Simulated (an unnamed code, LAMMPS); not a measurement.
# How settings change the result for Li+ BF4- in ethyl methyl carbonate and dimethoxyethane at 350 K (190 atoms), part 2 of 3

Aim: see how far forces, energy, pressure and gap of Li+ BF4- in ethyl methyl carbonate and dimethoxyethane at 350 K (190 atoms) move when the settings change, and what each change costs. A setting counts as converged where the r.m.s. difference of forces stays under 1 % of the r.m.s. force.

unnamed code; Kohn-Sham DFT, PBE+D4, PAW (set soft_2), plane waves.

The cell: 48 C, 32 O, 104 H, 1 B, 4 F and 1 Li. The network of contacts between molecules at the start is that of the classical potential that made the cell. The density was typed from a rule of thumb and may lie off the real one at this temperature. Sampling is at Γ alone, for a cell whose shortest periodic width is 13 Å.

So far. Step 4 (R2SCAN+rVV10 (500 eV)): Forces differ from the reference by 161 meV/Å r.m.s., 16 % of their size; the pressure by -1.7 GPa and the gap by +0.53 eV. It took 97 s and 11 cycles; the reference's time can't be set against it, since the two runs asked for unlike analyses.

## Step 5: Support functions high

The cell is solved in localised support functions.

This step: Kohn-Sham DFT, PBE+D4, PAW (set soft_2), localised support functions (high) (unnamed code).

File input.yaml:

```yaml
crystal:
  lattice:
    - [12.89394, 0.0, 0.0]
    - [0.0, 12.89394, 0.0]
    - [0.0, 0.0, 12.89394]
  atoms:
    [... the 190 atom lines of step 3 ...]
kpoints:
  mp_grid: { grid: [1, 1, 1] }
hamiltonian:
  xc: pbe
  dispersion: d4
scf:
  occupations: { method: fixed }
  eigensolver: { kind: { support_functions: { accuracy: high } } }
  max_iter: 150
output:
  forces: true
  stress: true
  populations: true
  dos:
    method: { smearing: { sigma: 0.1 } }
    de: 0.1
    projected: { site_lists: { B: [B], C: [C], F: [F], H: [H], Li: [Li] } }
  eigenvalues: true
```

Launch:

```
$ dft run input.yaml --threads 8 --pin off --max-ram 15872MiB --backend cpu --events-out ev --progress --plain --runs-dir out
```

Log:

```text
Warning: scf.eigensolver.kind.support_functions: disabling space-group detection — the functions' gradient is summed over unrotated k-points, so no spatial operation reduces the k-mesh or symmetrises the density; time reversal is kept, so that k and −k are solved as one point where they differ and the mesh holds both, and exact exchange and, on two spinor components, a DFT+U term hold to it where the run has them: [...]
Warning: basis.ecutwfc = 795 eV, auto-derived: no grid that the accuracy of the support functions lays serves the files at the lower one that their records recommend; a deck with other species or settings can derive another value
settings of this run that can trade accuracy for cost: scf.eigensolver.kind.support_functions [...]
Engine: dft, x86_64-unknown-linux-gnu
Pseudopotentials: kind: paw
Pseudopotential: C, paw, valence charge 4, recommended cutoff 420 eV (normal), C.paw
Pseudopotential: O, paw, valence charge 6, recommended cutoff 420 eV (normal), O.paw
Pseudopotential: H, paw, valence charge 1, recommended cutoff 420 eV (normal), H.paw
Pseudopotential: B, paw, valence charge 3, recommended cutoff 420 eV (normal), B.paw
Pseudopotential: F, paw, valence charge 7, recommended cutoff 420 eV (normal), F.paw
Pseudopotential: Li, paw, valence charge 3, recommended cutoff 420 eV (normal), Li.paw
[... 5 lines on functional and potentials left out ...]
Error: memory limit exceeded: the `scf loop` phase needs 18.09 GiB against the run's memory maximum of 15.50 GiB; largest carriers: support functions 11.99 GiB, kept support functions 2.23 GiB, density mixer 1.20 GiB, ion tables 0.99 GiB, unmodelled-tail allowance 0.47 GiB; [...]
with nothing else changed it takes a maximum of at least 18.09 GiB, with nothing to spare, and 19.90 GiB leaves up to a tenth: --max-ram 19.90GiB where that set the maximum, else more of the term that did, and with no share typed, where 19.90 GiB is over 0.88 of the host's memory or its container's limit, [...]
```

Wall time 5.1 s (8 threads of Intel Xeon Platinum 8488C (Sapphire Rapids), shared host); peak memory 1.1 GiB.

The run ended with an error.

The program's message: “Error: memory limit exceeded: the `scf loop` phase needs 18.09 GiB against the run's memory maximum of 15.50 GiB; largest carriers: support functions 11.99 GiB, kept support functions 2.23 GiB, densit …”

The refusal is over memory: the job needs 18.09 GiB where 15.50 GiB were allowed.

## Step 6: Support functions high

After the refusal for memory the run is tried again with basis.xc_grid typed, in the hope of saving memory. Against the reference, the basis becomes support functions and the exchange-correlation grid changes.

Changes to input.yaml since step 5:

```diff
@@ -25 +25,3 @@
   eigenvalues: true
+basis:
+  xc_grid: 1
```

Log:

```text
Warning: scf.eigensolver.kind.support_functions: disabling space-group detection — the functions' gradient is summed over unrotated k-points, so no spatial operation reduces the k-mesh or symmetrises the density; time reversal is kept, so that k and −k are solved as one point where they differ and the mesh holds both, and exact exchange and, on two spinor components, a DFT+U term hold to it where the run has them: [...]
Warning: basis.ecutwfc = 795 eV, auto-derived: no grid that the accuracy of the support functions lays serves the files at the lower one that their records recommend; a deck with other species or settings can derive another value
Warning: support functions under the default level of basis.xc_grid: at basis.xc_grid: 1 exchange and correlation are summed on fewer points, where forces can miss the bounds of the functions' level; take no difference of energies between a run at 1 and one at another level, and run at basis.xc_grid: [...]
settings of this run that can trade accuracy for cost: scf.eigensolver.kind.support_functions [...]
Engine: dft, x86_64-unknown-linux-gnu
Pseudopotentials: kind: paw
Pseudopotential: C, paw, valence charge 4, recommended cutoff 420 eV (normal), C.paw
Pseudopotential: O, paw, valence charge 6, recommended cutoff 420 eV (normal), O.paw
Pseudopotential: H, paw, valence charge 1, recommended cutoff 420 eV (normal), H.paw
Pseudopotential: B, paw, valence charge 3, recommended cutoff 420 eV (normal), B.paw
Pseudopotential: F, paw, valence charge 7, recommended cutoff 420 eV (normal), F.paw
Pseudopotential: Li, paw, valence charge 3, recommended cutoff 420 eV (normal), Li.paw
[... 5 lines on functional and potentials left out ...]
Error: memory limit exceeded: the `scf loop` phase needs 17.99 GiB against the run's memory maximum of 15.50 GiB; largest carriers: support functions 11.99 GiB, kept support functions 2.23 GiB, density mixer 1.20 GiB, iteration grids 0.76 GiB, ion tables 0.62 GiB; wavefunction blocks cannot be spilled: a run on support functions holds no wavefunction block
with nothing else changed it takes a maximum of at least 17.99 GiB, with nothing to spare, and 19.79 GiB leaves up to a tenth: --max-ram 19.79GiB where that set the maximum, else more of the term that did, and with no share typed, where 19.79 GiB is over 0.88 of the host's memory or its container's limit, [...]
```

Elapsed: 6.3 s, on 8 threads; peak memory 1.1 GiB.

The run ended with an error.

The program's message: “Error: memory limit exceeded: the `scf loop` phase needs 17.99 GiB against the run's memory maximum of 15.50 GiB; largest carriers: support functions 11.99 GiB, kept support functions 2.23 GiB, densit …”

The refusal is over memory: the job needs 17.99 GiB where 15.50 GiB were allowed.

## Step 7: Functional HSE06+D4

HSE06 mixes in a quarter of exact exchange at short range, which counters self-interaction, at a higher cost. Besides, the parameters of the dispersion term change with the functional.

This step: Kohn-Sham DFT, HSE06+D4, PAW (set soft_2), plane waves (unnamed code).

input.yaml, the sections that differ from step 6:

```yaml
hamiltonian:
  xc: hse06
  dispersion: d4
scf:
  occupations: { method: fixed }
output:
  forces: true
  stress: true
  populations: true
  dos:
    method: { smearing: { sigma: 0.08 } }
    de: 0.1
    projected: { site_lists: { B: [B], C: [C], F: [F], H: [H], Li: [Li] } }
  eigenvalues: true
# crystal, kpoints: as in step 6
# basis: removed
```

Log:

```text
Warning: output.stress: scf.convergence.dr2_threshold = 1e-7 eV (the SCF's general default) is looser than the 1.6e-9 eV advised for a printed stress (1e-10 eV for each atom of the cell: 190, of which 16 are counted). What an SCF threshold leaves in a stress goes as its square root, and in the free energy as the threshold itself, and one threshold admits the most on a small cell: [...]
Warning: output.stress: scf.exx.energy_threshold = 1e-6 eV is looser than the 1.6e-7 eV advised for a stress under a hybrid functional (1e-8 eV for each atom of the cell: 190, of which 16 are counted). Every SCF of the exchange loop can meet its threshold on dr2 while the loop round them stops early: [...]
[...]
davidson cushion auto → on  (no smearing: the cushion is to keep the highest requested band from converging to the state above it; pin scf.eigensolver.cushion to override)
Crystal: 190 atoms, lattice volume = 2143.665 Å³
Basis set: ecut = 420 eV, 41923 PW (Γ), exchange–correlation on 180×180×180 points (8 copies of the dense FFT grid, shifted against one another)
Bands: 451, of which v1, the nominal top of the filled ones, is band 261 counted from 1 (260 counted from 0)
Symmetry: 1 space group operations
[...]
k-points: 1
[...]
SCF iter   1: F=—  HF=-35450.297519 eV  |F-HF|=—  |Δ(HF+E_count)|=         —  Δρ=4.81e-3  dr2=5.82e-1  ethr=1.77e-3  ⟨swp⟩=9.0  Hψ=2472  notcnv=0
[...]
iter 5 solved again at ethr=1.42e-7 eV; its pass at ethr=1.64e-6 eV (dr2=7.41e-4 eV) is discarded
SCF iter   5: F=-35450.223432 eV  HF=-35450.223328 eV  |F-HF|=1.04e-4  |Δ(HF+E_count)|=   7.33e-5  Δρ=2.33e-4  dr2=7.39e-4  ethr=1.42e-7  ⟨swp⟩=2.0  Hψ=2222  notcnv=0
SCF 1 stopped early in 5 iterations: F = -35450.223432 eV  dr2 = 7.39e-4
[...]
Exchange kernel: α = 0.2500, screened, ω = 0.2079 Å⁻¹, Wigner–Seitz truncation, v(0) = 999.5608 eV·Å³, q-mesh 1×1×1, nearest image of the exchange supercell L = 12.89 Å, pair-density grid 64×64×64, without the augmentation charges, whose exchange is taken in its separable form (sized by the pseudopotential files, [...]
Frozen-core exchange: fock
SCF iter   1: F=—  HF=-35447.580696 eV  |F-HF|=—  |Δ(HF+E_count)|=         —  Δρ=6.65e-3  dr2=7.09e-1  ethr=1.42e-6  ⟨swp⟩=11.0  Hψ=2739  notcnv=0
[...]
SCF iter   6: F=—  HF=-35447.490778 eV  |F-HF|=—  |Δ(HF+E_count)|=   5.53e-3  Δρ=3.27e-4  dr2=2.04e-3  ethr=8.87e-8  ⟨swp⟩=6.0  Hψ=1645  notcnv=0
SCF iter   7: F=-35447.490164 eV  HF=-35447.490191 eV  |F-HF|=2.72e-5  |Δ(HF+E_count)|=   5.86e-4  Δρ=6.18e-5  dr2=5.50e-5  ethr=8.87e-8  ⟨swp⟩=4.0  Hψ=1464  notcnv=0
SCF 2 stopped early in 7 iterations: F = -35447.490164 eV  dr2 = 5.50e-5
  Residual-converged pass: ⟨swp⟩=4.0  Hψ=1081  notcnv=0  max |occ|·‖R‖ = 6.3e-6 eV (tolerance 6.7e-6 eV)  dr2=5.52e-5  dr2_onsite=2.16e-6  max |Δocc| = 0.0e0
[...]
hybrid outer 1: dexx = +1.695e-1 eV, tail = 2.65e-4 eV
[...]
Frozen-core exchange: fock
SCF iter   1: F=—  HF=-35447.488924 eV  |F-HF|=—  |Δ(HF+E_count)|=         —  Δρ=6.11e-5  dr2=5.62e-5  ethr=2.54e-7  ⟨swp⟩=8.0  Hψ=1184  notcnv=0
[...]
SCF iter   5: F=-35447.488912 eV  HF=-35447.488912 eV  |F-HF|=2.87e-9  |Δ(HF+E_count)|=   4.11e-8  Δρ=8.55e-7  dr2=1.22e-8  ethr=2.92e-11  ⟨swp⟩=4.0  Hψ=1112  notcnv=0
SCF 3 converged in 5 iterations: F = -35447.488912 eV  dr2 = 1.22e-8
[...]
hybrid outer 2: dexx = +4.758e-6 eV, tail = 5.51e-8 eV, Δε = 2.14e-3 eV (about 3.61e-5 eV left of the loop's levels), ΔF = 1.29e-2 eV/Å (tail 1.04e-3)
hybrid SCF converged: 2 outer / 12 inner (+5 warm-up), last move |dexx| = 4.76e-6 eV, tail = 5.51e-8 eV
Stability not checked: this state was not tested for a lower state beside it, because the functional holds exact exchange (a hybrid, or Hartree-Fock), whose exchange loop this test does not read (fock_operator; see scf.lower_state_search)
Free energy (F): -35447.488913 eV
Frozen-core exchange: fock
[...]
Internal energy: -35447.488913 eV  (E = F + TS)
E sigma→0 (E₀):  -35447.488913 eV
Fermi energy:    -2.364452 eV
[...]
Σ components = -35447.488913   (vs F -35447.488913, Δ=0.00e0)
--- Forces (eV/Å), atoms counted from 1 ---
  atom   1  C     -0.16406017     1.82926843    -0.78501948
  atom   2  O      1.20796395     0.38196066     0.92978257
  atom   3  C     -0.56991980    -1.46253421    -2.15572025
  atom   4  C     -0.50425876     0.06872533    -1.08893999
[...]
atom 190  Li     0.01404881    -0.01251736    -0.42595713
  max |Σ_I F_I| component: 3.01e-4 eV/Å
--- Stress (GPa, compression-positive) ---
       -2.387734       0.281550       0.264279
        0.281549       0.129016       0.371869
        0.264277       0.371871      -0.463651
  P = ⅓ Tr σ = -0.9075 GPa (-9.075 kbar)
--- Band table (eV) ---
[...]
--- Löwdin populations: 190 sites ---
  site symbol       q [e]
     0      C      4.2122
     1      O      6.3981
     2      C      4.0605
[...]
189     Li      2.2052
  spilling = 0.013840 (of n_electrons = 522.000000)
```

It took 2.9 min on 8 threads; peak memory 7.6 GiB; 21 min of CPU time.

The program notes that the exchange threshold is loose for the stress and the SCF threshold is loose for the stress.

Forces differ from the reference by 276 meV/Å r.m.s., 27 % of their size; the pressure by -2.5 GPa and the gap by +1.6 eV. It took 2.9 min and 17 cycles; the reference's time can't be set against it, since the two runs asked for unlike analyses.

Read from the output:

```
free energy                                      : -35447.4889 eV
free energy per atom                             : -186.5657 eV/atom
SCF cycles                                       : 17
pressure                                         : -0.9075 GPa
r.m.s. force component                           : 1.06 eV/Å
longest force                                    : 5.449 eV/Å
Fermi energy                                     : -2.364 eV
gap (highest filled to lowest empty level) : 6.105 eV
spilling of the projection                       : 0.01384
```

Length of the force by element and coordination:

| element | coordination | atoms | mean length of the force (eV/Å) | spread | least | most |
| --- | --- | --- | --- | --- | --- | --- |
| B | all | 1 | 5.45 | 0 | 5.45 | 5.45 |
| C | all | 48 | 2.18 | 0.864 | 0.568 | 4.62 |
| C | 3 | 8 | 2.67 | 0.766 | 1.23 | 3.69 |
| C | 4 | 40 | 2.09 | 0.850 | 0.568 | 4.62 |
| F | all | 4 | 2.45 | 0.522 | 1.73 | 3.13 |
| F | 1 | 3 | 2.22 | 0.399 | 1.73 | 2.71 |
| F | 2 | 1 | 3.13 | 0 | 3.13 | 3.13 |
| H | all | 104 | 0.999 | 0.556 | 0.215 | 3.24 |
| Li | all | 1 | 0.426 | 0 | 0.426 | 0.426 |
| O | all | 32 | 2.22 | 0.931 | 0.877 | 3.90 |
| O | 1 | 7 | 1.88 | 0.784 | 0.877 | 2.95 |
| O | 2 | 23 | 2.32 | 0.947 | 0.918 | 3.90 |
| O | 3 | 2 | 2.27 | 0.939 | 1.33 | 3.21 |

Löwdin charges by element and coordination (they lack the spilled electrons, 0.038 e an atom on average):

| element | coordination | atoms | mean charge (e) | spread | least | most |
| --- | --- | --- | --- | --- | --- | --- |
| B | all | 1 | 0.955 | 0 | 0.955 | 0.955 |
| C | all | 48 | -0.0347 | 0.380 | -0.482 | 0.768 |
| C | 3 | 8 | 0.757 | 0.0063 | 0.748 | 0.768 |
| C | 4 | 40 | -0.193 | 0.150 | -0.482 | -0.005 |
| F | all | 4 | -0.411 | 0.0358 | -0.443 | -0.351 |
| F | 1 | 3 | -0.409 | 0.0411 | -0.443 | -0.351 |
| F | 2 | 1 | -0.417 | 0 | -0.417 | -0.417 |
| H | all | 104 | 0.194 | 0.0179 | 0.138 | 0.254 |
| Li | all | 1 | 0.795 | 0 | 0.795 | 0.795 |
| O | all | 32 | -0.357 | 0.0668 | -0.495 | -0.251 |
| O | 1 | 7 | -0.445 | 0.0198 | -0.489 | -0.419 |
| O | 2 | 23 | -0.328 | 0.0528 | -0.495 | -0.251 |
| O | 3 | 2 | -0.391 | 0.0108 | -0.402 | -0.381 |

Density of states as counts of states in windows of 1 eV (from the Fermi level), total and the larger projections:

| from (eV) | to (eV) | total | C p | H s | F p |
| --- | --- | --- | --- | --- | --- |
| -10 | -9 | 15.6 | 4.1 | 3.4 | 0.0 |
| -9 | -8 | 20.3 | 6.3 | 1.9 | 1.6 |
| -8 | -7 | 30.1 | 10.4 | 2.8 | 1.5 |
| -7 | -6 | 47.3 | 19.0 | 6.4 | 3.3 |
| -6 | -5 | 45.9 | 20.3 | 8.2 | 0.2 |
| -5 | -4 | 46.6 | 20.4 | 9.0 | 5.0 |
| -4 | -3 | 53.9 | 23.5 | 13.3 | 3.5 |
| -3 | -2 | 44.8 | 14.4 | 10.4 | 3.9 |
| -2 | -1 | 51.6 | 6.4 | 5.5 | 3.3 |
| -1 | 0 | 15.3 | 1.8 | 2.8 | 0.0 |
| 0 | 1 | 0.7 | 0.1 | 0.1 | 0.0 |
| 1 | 5 | 0.0 | 0.0 | 0.0 | 0.0 |

The curve was stored every 0.10 eV, coarse against its broadening of 0.08 eV, so these counts are rough.

With fixed occupations the program's Fermi level is the highest filled level; weight inside the gap is the broadening of levels at its edges.

Between -26 and -10 eV lie 146 more states.

Not all projections were asked for or kept, so they needn't add up to the total.

The levels nearest the highest filled one (over half full), pooled over k-points and spins:

| level less the highest filled one (eV) | occupation |
| --- | --- |
| -0.606 | 2 |
| -0.433 | 2 |
| -0.337 | 2 |
| -0.196 | 2 |
| -0.0332 | 2 |
| 0 | 2 |
| 6.10 | 0 |
| 6.43 | 0 |
| 6.45 | 0 |
| 6.57 | 0 |
| 6.59 | 0 |
| 6.72 | 0 |

## Step 8: Cutoff 350 eV

A lower cutoff means fewer plane waves; the question is what that does to the forces. It goes from 420 to 350 eV.

This step: Kohn-Sham DFT, PBE+D4, PAW (set soft_2), plane waves (unnamed code).

input.yaml, the sections that differ from step 7:

```yaml
hamiltonian:
  xc: pbe
  dispersion: d4
output:
  forces: true
  stress: true
  populations: true
  dos:
    method: { smearing: { sigma: 0.15 } }
    de: 0.1
    projected: { site_lists: { B: [B], C: [C], F: [F], H: [H], Li: [Li] } }
  eigenvalues: true
basis:
  ecutwfc: "350 eV"
# crystal, kpoints, scf: as in step 7
```

Log:

```text
Warning: basis.ecutwfc = 350 eV is below the records' recommended 420 eV, and the density's cutoff is lower with it unless basis.ecutrho_ratio is high enough to keep the records' density cutoff: compare with a run at a higher cutoff
[...]
Crystal: 190 atoms, lattice volume = 2143.665 Å³
Basis set: ecut = 350 eV, 31799 PW (Γ), exchange–correlation on 160×160×160 points (8 copies of the dense FFT grid, shifted against one another)
Bands: 451, of which v1, the nominal top of the filled ones, is band 261 counted from 1 (260 counted from 0)
Symmetry: 1 space group operations
[...]
k-points: 1
[...]
SCF iter   1: F=—  HF=-35445.532005 eV  |F-HF|=—  |Δ(HF+E_count)|=         —  Δρ=5.94e-3  dr2=6.04e-1  ethr=1.77e-3  ⟨swp⟩=5.0  Hψ=1576  notcnv=0  defer=188
[...]
SCF iter   9: F=—  HF=-35445.476494 eV  |F-HF|=—  |Δ(HF+E_count)|=   9.12e-7  Δρ=4.60e-6  dr2=4.56e-7  ethr=9.94e-10  ⟨swp⟩=2.0  Hψ=521  notcnv=0  defer=181
SCF iter  10: F=-35445.476494 eV  HF=-35445.476494 eV  |F-HF|=4.79e-8  |Δ(HF+E_count)|=   2.18e-9  Δρ=2.23e-6  dr2=9.68e-8  ethr=1.92e-11  ⟨swp⟩=18.0  Hψ=3362  notcnv=0
SCF 1 converged in 10 iterations: F = -35445.476494 eV  dr2 = 9.68e-8
[...]
SCF converged after 10 iterations
Free energy (F): -35445.476494 eV
[...]
Internal energy: -35445.476494 eV  (E = F + TS)
E sigma→0 (E₀):  -35445.476494 eV
Fermi energy:    -1.144849 eV
[...]
Σ components = -35445.476494   (vs F -35445.476494, Δ=0.00e0)
--- Forces (eV/Å), atoms counted from 1 ---
  atom   1  C     -0.08530272     1.55870504    -0.66655859
  atom   2  O      0.58508068     0.37064885     0.66761842
  atom   3  C     -0.46446580    -1.25638896    -2.04272350
  atom   4  C     -0.52851427    -0.20231696    -0.99055600
[...]
atom 190  Li     0.03584037    -0.01173116    -0.42899074
  max |Σ_I F_I| component: 1.88e-4 eV/Å
--- Stress (GPa, compression-positive) ---
        0.584524       0.199236       0.243671
        0.199236       2.668093       0.301864
        0.243669       0.301866       1.968086
  P = ⅓ Tr σ = 1.7402 GPa (17.402 kbar)
--- Band table (eV) ---
[...]
--- Löwdin populations: 190 sites ---
  site symbol       q [e]
     0      C      4.2297
     1      O      6.3765
     2      C      4.0750
[...]
189     Li      2.2151
  spilling = 0.013396 (of n_electrons = 522.000000)
```

Wall time 11 s (8 threads); peak memory 2.4 GiB; 74 s of CPU time.

The program notes that the cutoff lies under the one recommended for these potentials.

Forces differ from the reference by 25 meV/Å r.m.s., 2.5 % of their size, over a tolerance of 1 %; the energy by +30 meV/atom and the pressure by +0.16 GPa.

## Step 9: Another try, on a changed input

The input is spoilt on purpose; the run shows how that looks.

input.yaml, the sections that differ from step 8:

```yaml
scf:
  occupations: { method: fixed }
  max_iter: 60
output:
  forces: true
basis:
  ecutrho_ratio: 0
# crystal, kpoints, hamiltonian: as in step 8
```

Log:

```text
Error: invalid value for `basis.ecutrho_ratio`: must be in [1, 1024]; got 0
```

Wall time 0.04 s (8 threads); peak memory 0.1 GiB.

The run ended with an error.

The program's message: “Error: invalid value for `basis.ecutrho_ratio`: must be in [1, 1024]; got 0”

The fault in the input: a density cutoff under the waves' own (basis.ecutrho_ratio = 0). The fix is to take out basis.ecutrho_ratio.

Runs without a result: support functions high (refused); support functions high (refused).

(Continued in part 3 of 3.)

[Logs are printed without paths, hosts, clocks, repeated set-up lines and the standing remarks that a program may print on its own settings, such as how far it seeks lower states.]

[Hosts, paths, dates, database ids (printed as entryN), source tags and the programs' standing remarks are cut or masked in the printed files.]
